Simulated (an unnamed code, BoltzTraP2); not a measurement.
## Strain and the band edges of LiTlBr2 (invented, CuAu-ordered zincblende type)

What does a small strain do to the gap and valleys of LiTlBr2 (invented, CuAu-ordered zincblende type)? The cell was relaxed beforehand at this level; its volume lies 8.9 % under that of the starting entry.

Method: DFT PBEsol, scalar-relativistic, plane waves, PAW, in the unnamed code.

### 1. Set-up

The structure is tetragonal, space group P-4m2 (No. 115). Conventional cell: a = 4.402 Å, b = 4.402 Å, c = 7.089 Å, α = 90.00°, β = 90.00°, γ = 90.00°. Nearest to Li lie 4 Br at 2.56 Å. Nearest to Tl lie 4 Br at 3.14 Å. Nearest to Br lie 2 Li at 2.56 Å and 2 Tl at 3.14 Å. Farther neighbours and most contacts between anions are not listed.

### 2. Tight relaxation

The runs that follow take small differences, which need a base closer to rest than an ordinary relaxation gives.

input.yaml reads:

```yaml
crystal:
  lattice:
    - [4.4023689063, 0.0, 0.0]
    - [0.0, 4.4023689063, 0.0]
    - [0.0, 0.0, 7.0892856198]
  atoms:
    - { symbol: Li, position: [0.0, 0.0, 0.0] }
    - { symbol: Tl, position: [0.5, 0.5, 0.5] }
    - { symbol: Br, position: [0.0, 0.5, 0.184538592] }
    - { symbol: Br, position: [0.5, 0.0, 0.815461408] }
kpoints:
  mp_grid: { grid: [6, 6, 4] }
hamiltonian:
  xc: pbesol
scf:
  occupations: { method: fixed }
output:
  forces: true
  stress: true
  eigenvalues: true
relax:
  adjacent_minimum: "off"
  f_tol: 0.001
  max_steps: 60
  cell: { stress_tol: 0.01 }
```

Run with:

```
$ dft run input.yaml --threads 2 --pin off --max-ram 5120MiB --backend cpu --events-out ev --progress --plain --runs-dir out
```

Numbers of over 12 decimals in the logs are rounded to 6 here.

What it wrote:

```text
Engine: dft, x86_64-unknown-linux-gnu
Pseudopotentials: kind: paw
Pseudopotential: Li, paw, valence charge 3, recommended cutoff 420 eV (normal), Li.paw
Pseudopotential: Tl, paw, valence charge 13, recommended cutoff 420 eV (normal), Tl.paw
Pseudopotential: Br, paw, valence charge 7, recommended cutoff 420 eV (normal), Br.paw
Functional definition: PBEsol
  exchange = pbesol_x
[...]
F+E_penalty+E_count = -16975.88807282 eV   max|allowed force component| = 1.202e-4 eV/Å   (the final SCF, on the basis selected at the relaxed cell)
  cell:  # Å, volume = 137.5103 Å³
    - [4.403660, 0, 0]
    - [0, 4.403660, 0]
    - [1.2551117585479216e-19, 0, 7.091001]
  atoms:
    - { symbol: Li, position: [0, 0, 0] }
    - { symbol: Tl, position: [0.500000, 0.500000, 0.500000] }
    - { symbol: Br, position: [0, 0.500000, 0.184459] }
    - { symbol: Br, position: [0.500000, 0, 0.815541] }
[key lines of the parts left out:]
SCF converged after 5 iterations
Free energy (F): -16975.888073 eV
Fermi energy:    1.767939 eV
P = ⅓ Tr σ = 0.0067 GPa (0.067 kbar)
```

It took 11 s on 2 threads of Intel Xeon Platinum 8259CL at 2.50GHz (Skylake/Cascade Lake), shared host; peak memory 0.46 GiB; 22 s of CPU time.

Little changed from the start: no atom moved by 0.005 Å and no cell edge by 0.1 %.

This step gave:

```
free energy                         : -16975.8881 eV
pressure                            : 0.006709 GPa
energy per atom                     : -4243.9720 eV
volume per atom                     : 34.38 Å³
VBM k                               : -0.5, -0.5, -0.5
CBM k                               : -0.5, -0.5, 0
gap on the ground-state mesh        : 2.867 eV
direct gap on the ground-state mesh : 3.088 eV
```

### 3. Curvature at the band edges

Central differences along 13 directions give the curvature at each extremum. Two step lengths are used, which the caption names.

input.yaml reads:

```yaml
crystal:
  lattice:
    - [4.4036600177, 0.0, 0.0]
    - [0.0, 4.4036600177, 0.0]
    - [0.0, 0.0, 7.091000966]
  atoms:
    - { symbol: Li, position: [0.0, 0.0, 0.0] }
    - { symbol: Tl, position: [0.5, 0.5, 0.5] }
    - { symbol: Br, position: [0.0, 0.5, 0.1844585822] }
    - { symbol: Br, position: [0.5, 0.0, 0.8155414178] }
kpoints:
  mp_grid: { grid: [6, 6, 4] }
hamiltonian:
  xc: pbesol
scf:
  occupations: { method: gaussian, width: 0.01 }
  n_extra_bands: 10
output:
  eigenvalues: true
  eigenstates:
    kpoints:
      - [-0.5, -0.5, 0.0]
      - [-0.494393086, -0.5, 0.0]
      - [-0.5, -0.494393086, 0.0]
      - [-0.5, -0.5, 0.009028543]
      - [-0.496035313, -0.496035313, 0.0]
      - [-0.496035313, -0.503964687, 0.0]
      - [-0.496035313, -0.5, 0.006384144]
      - [-0.496035313, -0.5, -0.006384144]
      [... 257 more points cut here ...]
checkpoint:
  read: start.run
  write: ck
  compress: false
  write_wavefunctions: false
  write_every: 100000
```

What it wrote:

```text
Warning: checkpoint.read: basis.xc_grid differs: saved 2, current 1 (points along each axis for each point of the dense box; where the key is left out runs that use forces, runs that use the stress, dielectric runs by a finite field, finite-displacement phonons, runs of phonons.displacement_patterns under a GGA or a meta-GGA, phonons by method: dfpt, dielectric runs by the response, runs on support functions, runs on [...]
[...]
--- Band table (eV; the first three rows and the last of 30) ---
  k-point 0: bands = [... 11 lower, 0.1928, 0.7196, 0.7590, 0.7590, 5.7075, 6.9412, 6.9412, 6.9942, ... 6 higher]
  k-point 1: bands = [... 11 lower, -0.0302, 0.6853, 0.6853, 1.2772, 5.3624, 6.8877, 7.0474, 7.0474, ... 6 higher]
  k-point 2: bands = [... 11 lower, 0.0363, 0.5989, 0.5989, 1.6881, 4.9597, 6.8978, 7.1618, 7.1618, ... 6 higher]
  k-point 29: bands = [... 11 lower, -0.2531, -0.2531, -0.1989, 1.7680, 5.3136, 5.3136, 7.4035, 7.8776, ... 6 higher]
[key lines of the parts left out:]
SCF converged after 3 iterations
Free energy (F): -16975.888136 eV
Fermi energy:    3.201459 eV
```

Elapsed: 25 s, on 2 threads; peak memory 0.73 GiB; 50 s of CPU time.

This step gave:

- gap: 2.867 eV
- least direct gap at the extrema: 3.088 eV

Principal masses from central differences at 0.008 and 0.03 1/Å; none where several bands meet, where no mass tensor could be fitted or where the gap at the point is too small for a parabola. Band extrema:

```
      band  point    k1    k2    k3  valleys in the zone  degeneracy  E - E_VBM (eV)  direct gap there (eV)  m1 (m_e)  m2 (m_e)  m3 (m_e)  DOS mass of one valley (m_e)  conductivity mass (m_e)  non-parabolicity (1/eV)
conduction      M  -0.5  -0.5     0                    1           2           2.867                  3.647         -         -         -                             -                        -                        -
conduction      R     0  -0.5  -0.5                    2           1           2.883                  3.894     0.569      1.27      1.56                          1.04                    0.943                        -
conduction      Z     0     0  -0.5                    1           1           3.192                  3.272     0.354     0.382     0.382                         0.373                    0.373                        -
   valence      A  -0.5  -0.5  -0.5                    1           1               0                  3.546     0.482      1.42      1.42                         0.991                    0.861                        -
   valence      X     0  -0.5     0                    2           1         -0.0154                  3.088     0.424      1.98      2.04                           1.2                    0.895                        -
```

The refined gap is 2.867 eV, within a few meV of the value on the ground-state mesh. Spin–orbit coupling is left out, and with these heavy atoms it can move the edges and change the masses.

### 4. Strained cell: uniform, +0.5 %

Uniform scaling of the cell gives the volume potentials and the stiffness against it.

The cell differs from the one that the last finished run ended in (a 4.404 → 4.426 Å, b 4.404 → 4.426 Å, c 7.091 → 7.126 Å).

input.yaml reads:

```yaml
crystal:
  lattice:
    - [4.4256783178, 0.0, 0.0]
    - [0.0, 4.4256783178, 0.0]
    - [0.0, 0.0, 7.1264559708]
  atoms:
    - { symbol: Li, position: [0.0, 0.0, 0.0] }
    - { symbol: Tl, position: [0.5, 0.5, 0.5] }
    - { symbol: Br, position: [0.0, 0.5, 0.1844585822] }
    - { symbol: Br, position: [0.5, 0.0, 0.8155414178] }
kpoints:
  mp_grid: { grid: [4, 4, 4] }
hamiltonian:
  xc: pbesol
scf:
  occupations: { method: gaussian, width: 0.01 }
  n_extra_bands: 8
output:
  forces: true
  stress: true
  eigenvalues: true
  eigenstates:
    kpoints:
      - [0.5, 0.5, 0.0]
      - [0.0, 0.5, 0.5]
      - [0.5, 0.0, 0.5]
      - [0.0, 0.0, 0.5]
      - [0.5, 0.5, 0.5]
  write_potential: true
  volumetric_format: npy
relax:
  adjacent_minimum: "off"
  f_tol: 0.002
  max_steps: 30
```

What it wrote:

```text
[...]
k-point 17: bands = [... 11 lower, -0.3333, -0.3333, -0.2834, 1.6326, 5.1948, 5.1948, 7.2700, 7.7552, ... 4 higher]
--- Relaxed structure (3 steps of the walk, 3 accepted, 0 SCFs on fresh bases) ---
  F+E_penalty+E_count = -16975.88599349 eV   max|allowed force component| = 1.494e-3 eV/Å
  atoms:
    - { symbol: Li, position: [0, 0.0, 0.0] }
    - { symbol: Tl, position: [0.5, 0.5, 0.5] }
    - { symbol: Br, position: [0, 0.5, 0.185300] }
    - { symbol: Br, position: [0.5, 0.0, 0.814700] }
[key lines of the parts left out:]
SCF converged after 2 iterations
Free energy (F): -16975.885993 eV
Fermi energy:    3.084560 eV
P = ⅓ Tr σ = -0.2220 GPa (-2.220 kbar)
```

Wall time 7.2 s (2 threads); peak memory 0.44 GiB.

Relaxation path:

```
step  energy less that of the first step (eV)  largest force component (eV/Å)
   1                                   0.0000                          0.0187
   2                                  -0.0001                          0.0015
   3                                  -0.0001                          0.0015
```

Forces are held to the 8 operations that the run works with; a distortion that breaks them can't arise in this run.

The relaxed structure:

```xyz
4
Lattice="4.4257 0.0000 0.0000 0.0000 4.4257 0.0000 0.0000 0.0000 7.1265" Properties=species:S:1:pos:R:3 pbc="T T T"
Li    0.0000    0.0000    0.0000
Tl    2.2128    2.2128    3.5632
Br    0.0000    2.2128    1.3205
Br    2.2128    0.0000    5.8059
```

A gap read on the k-mesh alone can miss the band edges.

From the run's Fermi level; bands 1 to 15 are filled. Levels at the listed points:

```
 k1   k2   k3  band 13 (eV)  band 14 (eV)  band 15 (eV)  band 16 (eV)  band 17 (eV)  band 18 (eV)
0.5  0.5    0        -3.315        -3.226        -2.202         1.452         1.452         4.708
  0  0.5  0.5        -2.924        -2.553        -2.435         1.461         3.701         4.066
0.5    0  0.5        -2.924        -2.553        -2.435         1.461         3.701         4.066
  0    0  0.5        -2.589        -2.589         -1.53         1.751         3.702         3.926
0.5  0.5  0.5        -3.418        -3.368        -1.452          2.11          2.11         4.185
```

The pressure is -0.22 GPa.

### 5. Strained cell: uniform, -0.5 %

The opposite sign, so that central differences cancel the even orders.

The cell differs from the one that the last finished run ended in (a 4.426 → 4.382 Å, b 4.426 → 4.382 Å, c 7.126 → 7.056 Å).

Edit input.yaml of step 4 so:

```diff
@@ -2,5 +2,5 @@
   lattice:
-    - [4.4256783178, 0.0, 0.0]
-    - [0.0, 4.4256783178, 0.0]
-    - [0.0, 0.0, 7.1264559708]
+    - [4.3816417176, 0.0, 0.0]
+    - [0.0, 4.3816417176, 0.0]
+    - [0.0, 0.0, 7.0555459611]
   atoms:
```

What it wrote:

```text
[...]
Crystal: 4 atoms, lattice volume = 135.458 Å³
Basis set: ecut = 420 eV, 2663 PW (Γ), exchange–correlation on 60×60×96 points (8 copies of the dense FFT grid, shifted against one another)
Bands: 23, of which v1, the nominal top of the filled ones, is band 15 counted from 1 (14 counted from 0)
Symmetry: 8 space group operations
[...]
k-point 17: bands = [... 11 lower, -0.1708, -0.1708, -0.1120, 1.9085, 5.4357, 5.4357, 7.5410, 8.0012, ... 4 higher]
--- Relaxed structure (3 steps of the walk, 3 accepted, 0 SCFs on fresh bases) ---
  F+E_penalty+E_count = -16975.88568668 eV   max|allowed force component| = 1.066e-5 eV/Å
  atoms:
    - { symbol: Li, position: [0, 0.0, 0] }
    - { symbol: Tl, position: [0.5, 0.5, 0.5] }
    - { symbol: Br, position: [0, 0.5, 0.183714] }
    - { symbol: Br, position: [0.5, 0.0, 0.816286] }
[key lines of the parts left out:]
SCF converged after 3 iterations
Free energy (F): -16975.885687 eV
Fermi energy:    3.322024 eV
P = ⅓ Tr σ = 0.2614 GPa (2.614 kbar)
```

It took 7 s on 2 threads; peak memory 0.45 GiB; 13 s of CPU time.

Step by step:

```
step  energy less that of the first step (eV)  largest force component (eV/Å)
   1                                   0.0000                          0.0192
   2                                  -0.0001                          0.0024
   3                                  -0.0001                          0.0000
```

The run keeps the 8 symmetry operations that it works with, so distortions that break them were not tested.

The relaxed structure:

```xyz
4
Lattice="4.3816 0.0000 0.0000 0.0000 4.3816 0.0000 0.0000 0.0000 7.0555" Properties=species:S:1:pos:R:3 pbc="T T T"
Li    0.0000    0.0000    0.0000
Tl    2.1908    2.1908    3.5278
Br    0.0000    2.1908    1.2962
Br    2.1908    0.0000    5.7593
```

From the run's Fermi level; bands 1 to 15 are filled. Levels at the listed points:

```
 k1   k2   k3  band 13 (eV)  band 14 (eV)  band 15 (eV)  band 16 (eV)  band 17 (eV)  band 18 (eV)
0.5  0.5    0         -3.38        -3.285        -2.223         1.413         1.413         4.731
  0  0.5  0.5        -2.963        -2.585        -2.453         1.438         3.768         4.133
0.5    0  0.5        -2.963        -2.585        -2.453         1.438         3.768         4.133
  0    0  0.5        -2.617        -2.617        -1.495         1.764         3.689         3.995
0.5  0.5  0.5        -3.493        -3.434        -1.413         2.114         2.114         4.219
```

The pressure is 0.26 GPa.

First to last step the energy falls by 0.000 eV; the largest move, 0.005 Å, is that of Br3 and 1 other atom alike.

### 6. Strained cell: along x, +0.5 %

A stretch along x gives the potentials and stresses for that axis.

The cell differs from the one that the last finished run ended in (a 4.382 → 4.426 Å, b 4.382 → 4.404 Å, c 7.056 → 7.091 Å).

Edit input.yaml of step 5 so:

```diff
@@ -2,5 +2,5 @@
   lattice:
-    - [4.3816417176, 0.0, 0.0]
-    - [0.0, 4.3816417176, 0.0]
-    - [0.0, 0.0, 7.0555459611]
+    - [4.4256783178, 0.0, 0.0]
+    - [0.0, 4.4036600177, 0.0]
+    - [0.0, 0.0, 7.091000966]
   atoms:
```

What it wrote:

```text
[...]
Crystal: 4 atoms, lattice volume = 138.198 Å³
Basis set: ecut = 420 eV, 2703 PW (Γ), exchange–correlation on 60×60×96 points (8 copies of the dense FFT grid, shifted against one another)
Bands: 23, of which v1, the nominal top of the filled ones, is band 15 counted from 1 (14 counted from 0)
Symmetry: 4 space group operations
[...]
k-point 26: bands = [... 11 lower, -0.2817, -0.2786, -0.2245, 1.7287, 5.2660, 5.2974, 7.3659, 7.8375, ... 4 higher]
--- Relaxed structure (4 steps of the walk, 4 accepted, 0 SCFs on fresh bases) ---
  F+E_penalty+E_count = -16975.88727118 eV   max|allowed force component| = 5.649e-4 eV/Å
  atoms:
    - { symbol: Li, position: [0.0, 0.0, -0.000368613] }
    - { symbol: Tl, position: [0.5, 0.5, 0.499660] }
    - { symbol: Br, position: [0.0, 0.5, 0.184918] }
    - { symbol: Br, position: [0.5, 0.0, 0.815790] }
[key lines of the parts left out:]
SCF converged after 4 iterations
Free energy (F): -16975.887271 eV
Fermi energy:    3.160203 eV
P = ⅓ Tr σ = -0.0620 GPa (-0.620 kbar)
```

Elapsed: 13 s, on 2 threads; peak memory 0.46 GiB.

No atom moved by 0.005 Å in the relaxation.

From the run's Fermi level; bands 1 to 15 are filled. Levels at the listed points:

```
 k1   k2   k3  band 13 (eV)  band 14 (eV)  band 15 (eV)  band 16 (eV)  band 17 (eV)  band 18 (eV)
0.5  0.5    0        -3.331        -3.241        -2.205         1.431         1.457         4.743
  0  0.5  0.5        -2.932        -2.573        -2.441          1.46         3.724         4.067
0.5    0  0.5        -2.931        -2.557        -2.433          1.47         3.725         4.099
  0    0  0.5        -2.607        -2.588        -1.516         1.757         3.701         3.927
0.5  0.5  0.5        -3.439        -3.385        -1.431         2.106         2.137         4.206
```

### 7. Strained cell: along x, -0.5 %

The same strain reversed: the difference of the two runs gives the linear term.

The cell differs from the one that the last finished run ended in (a 4.426 → 4.382 Å).

Edit input.yaml of step 6 so:

```diff
@@ -2,3 +2,3 @@
   lattice:
-    - [4.4256783178, 0.0, 0.0]
+    - [4.3816417176, 0.0, 0.0]
     - [0.0, 4.4036600177, 0.0]
```

What it wrote:

```text
[...]
Crystal: 4 atoms, lattice volume = 136.823 Å³
Basis set: ecut = 420 eV, 2687 PW (Γ), exchange–correlation on 60×60×96 points (8 copies of the dense FFT grid, shifted against one another)
Bands: 23, of which v1, the nominal top of the filled ones, is band 15 counted from 1 (14 counted from 0)
Symmetry: 4 space group operations
[...]
--- Relaxed structure (3 steps of the walk, 3 accepted, 0 SCFs on fresh bases) ---
  F+E_penalty+E_count = -16975.88714248 eV   max|allowed force component| = 1.815e-3 eV/Å
  atoms:
    - { symbol: Li, position: [0.0, 0.0, 0.000296189] }
    - { symbol: Tl, position: [0.500000, 0.500000, 0.500281] }
    - { symbol: Br, position: [0.0, 0.500000, 0.184109] }
    - { symbol: Br, position: [0.500000, 0.0, 0.815314] }
[key lines of the parts left out:]
SCF converged after 4 iterations
Free energy (F): -16975.887142 eV
Fermi energy:    3.231179 eV
P = ⅓ Tr σ = 0.0841 GPa (0.841 kbar)
```

It took 10 s on 2 threads; peak memory 0.47 GiB.

Hardly anything moved in the relaxation; the energy changed by under 0.2 meV an atom.

From the run's Fermi level; bands 1 to 15 are filled. Levels at the listed points:

```
 k1   k2   k3  band 13 (eV)  band 14 (eV)  band 15 (eV)  band 16 (eV)  band 17 (eV)  band 18 (eV)
0.5  0.5    0         -3.35        -3.257        -2.208         1.423         1.446         4.746
  0  0.5  0.5        -2.941        -2.552        -2.435         1.451         3.756         4.146
0.5    0  0.5        -2.943        -2.567        -2.442         1.443         3.757         4.111
  0    0  0.5        -2.603        -2.585        -1.498         1.771         3.703         3.962
0.5  0.5  0.5        -3.455        -3.403        -1.423           2.1         2.129         4.211
```

### 8. Strained cell: along z, +0.5 %

A stretch along z gives the potentials and stresses for that axis.

The cell differs from the one that the last finished run ended in (a 4.382 → 4.404 Å, c 7.091 → 7.126 Å).

Edit input.yaml of step 7 so:

```diff
@@ -2,5 +2,5 @@
   lattice:
-    - [4.3816417176, 0.0, 0.0]
+    - [4.4036600177, 0.0, 0.0]
     - [0.0, 4.4036600177, 0.0]
-    - [0.0, 0.0, 7.091000966]
+    - [0.0, 0.0, 7.1264559708]
   atoms:
```

What it wrote:

```text
[...]
Crystal: 4 atoms, lattice volume = 138.198 Å³
Basis set: ecut = 420 eV, 2695 PW (Γ), exchange–correlation on 60×60×96 points (8 copies of the dense FFT grid, shifted against one another)
Bands: 23, of which v1, the nominal top of the filled ones, is band 15 counted from 1 (14 counted from 0)
Symmetry: 8 space group operations
[...]
k-point 17: bands = [... 11 lower, -0.2789, -0.2789, -0.2318, 1.7112, 5.2580, 5.2580, 7.3459, 7.8233, ... 4 higher]
--- Relaxed structure (3 steps of the walk, 3 accepted, 0 SCFs on fresh bases) ---
  F+E_penalty+E_count = -16975.88713112 eV   max|allowed force component| = 1.394e-3 eV/Å
  atoms:
    - { symbol: Li, position: [0, 0.0, 0] }
    - { symbol: Tl, position: [0.5, 0.5, 0.5] }
    - { symbol: Br, position: [0, 0.5, 0.185139] }
    - { symbol: Br, position: [0.5, 0.0, 0.814861] }
[key lines of the parts left out:]
SCF converged after 2 iterations
Free energy (F): -16975.887131 eV
Fermi energy:    3.154051 eV
P = ⅓ Tr σ = -0.0834 GPa (-0.834 kbar)
```

Elapsed: 6.9 s, on 2 threads; peak memory 0.44 GiB.

From the run's Fermi level; bands 1 to 15 are filled. Levels at the listed points:

```
 k1   k2   k3  band 13 (eV)  band 14 (eV)  band 15 (eV)  band 16 (eV)  band 17 (eV)  band 18 (eV)
0.5  0.5    0        -3.333        -3.241        -2.204         1.443         1.443         4.745
  0  0.5  0.5        -2.934        -2.547        -2.436         1.444         3.733         4.111
0.5    0  0.5        -2.934        -2.547        -2.436         1.444         3.733         4.111
  0    0  0.5        -2.585        -2.585        -1.513         1.765         3.705         3.963
0.5  0.5  0.5        -3.433        -3.386        -1.443         2.104         2.104         4.192
```

[end of part 1 of 2]

[Launcher and loader lines and one remark on files are left out of these logs.]

[Logs are printed without paths, hosts, clocks, repeated set-up lines and the standing remarks that a program may print on its own settings, such as how far it seeks lower states.]

[Hosts, paths, dates, database ids (printed as entryN), source tags and the programs' standing remarks are cut or masked in the printed files.]
